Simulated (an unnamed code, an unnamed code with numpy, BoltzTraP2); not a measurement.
# MgH2 (invented, CdI2 type): Seebeck coefficient, 300 K against p-type doping, fitted and tested on a withheld row

System: MgH2 (invented, CdI2 type), 1 Mg and 2 H in the cell, space group P-3m1. Cell as run: a = 2.967, b = 2.967, c = 4.186 Å, angles 90.0, 90.0, 120.0°, 3 atoms. From the study “Band extrema and thermoelectric coefficients of MgH2 (invented, CdI2 type)”.

Method: DFT LDA, scalar-relativistic, plane waves, PAW (unnamed code). Settings shared by all rows: cutoff 420 eV. Semilocal functionals usually give gaps that are too small, and light masses that are too light along with them. The structure was built on a prototype and is not known to exist; its stability against other structures was not tested.

Boltzmann transport in rigid bands with a constant relaxation time, without phonon drag. Mean of the diagonal.

Computed values, one withheld:

| p-type doping (cm⁻³) | Seebeck coefficient, 300 K (μV/K) |
| --- | --- |
| 1.000e17 | 892.3 |
| 1.000e18 | 693.9 |
| 3.000e18 | 599.3 |
| 1.000e19 | 495.7 |
| 3.000e19 | 401.7 |
| 1.000e20 | ? |
| 3.000e20 | 210.9 |
| 1.000e21 | 120.8 |

Fit the rows given and predict the Seebeck coefficient, 300 K at p-type doping = 1.000e20 cm⁻³.

**Law.** For a non-degenerate semiconductor the Seebeck coefficient moves by (k/e) ln 10 = 198 μV/K for each decade of carriers, a straight line in log10 n. Only rows with |S| over 200 μV/K (a picked bound, near the onset of degeneracy) and past any maximum of |S| are used. In symbols, S = c0 + c1 log10 n, with Seebeck coefficient, 300 K in μV/K.

**Fit.** Least squares on 6 rows: the means are 18.7385 for log10 n and 548.967 for the value; the sums about the means are Sxx = 7.27229 and Sxy = -1427.49. So c1 = Sxy/Sxx = -196.292 and c0 = 548.967 − c1 × 18.7385 = 4227.19.

| p-type doping (cm⁻³) | log10 n | computed | fit | computed − fit |
| --- | --- | --- | --- | --- |
| 1.000e17 | 17 | 892.3 | 890.23 | 2.07 |
| 1.000e18 | 18 | 693.9 | 693.93 | -0.03 |
| 3.000e18 | 18.477 | 599.3 | 600.30 | -1.00 |
| 1.000e19 | 19 | 495.7 | 497.64 | -1.94 |
| 3.000e19 | 19.477 | 401.7 | 404.01 | -2.31 |
| 3.000e20 | 20.477 | 210.9 | 207.72 | 3.18 |

The slope is -196 μV/K a decade, 99 % of the non-degenerate 198.

**Prediction.** At p-type doping = 1.000e20 cm⁻³, log10 n = 20, so the law predicts 301.35 μV/K. The computed value is 300.1 μV/K, 1.25 below the prediction (0.4 % of it). The row lies between fitted rows, so this is an interpolation. The miss is smaller than the rms residual of the fit, 2.02.

Wall times in the study that this comes from, which may hold more runs than are used here (unnamed code, LDA, MgH2, 3 atoms, cutoff 420 eV), all on 2 threads of Arm Neoverse V2, shared host:

| run | k-mesh | dense mesh | runs | wall time |
| --- | --- | --- | --- | --- |
| SCF | 9×9×4 | – | 1 | 0.55 s |
| cell relaxation | 9×9×4 | – | 1 | 4.5 s |
| cell relaxation | 9×9×6 | – | 2 | 2.7 to 3.1 s each |
| SCF, dense-mesh levels and bands, from a saved state | 9×9×6 | 18×18×10 | 1 | 2.7 s |
| SCF and states at listed k-points, from a saved state | 9×9×6 | – | 3 | 0.94 to 1.6 s each |

[Hosts, paths, dates, database ids (printed as entryN), source tags and the programs' standing remarks are cut or masked in the printed files.]
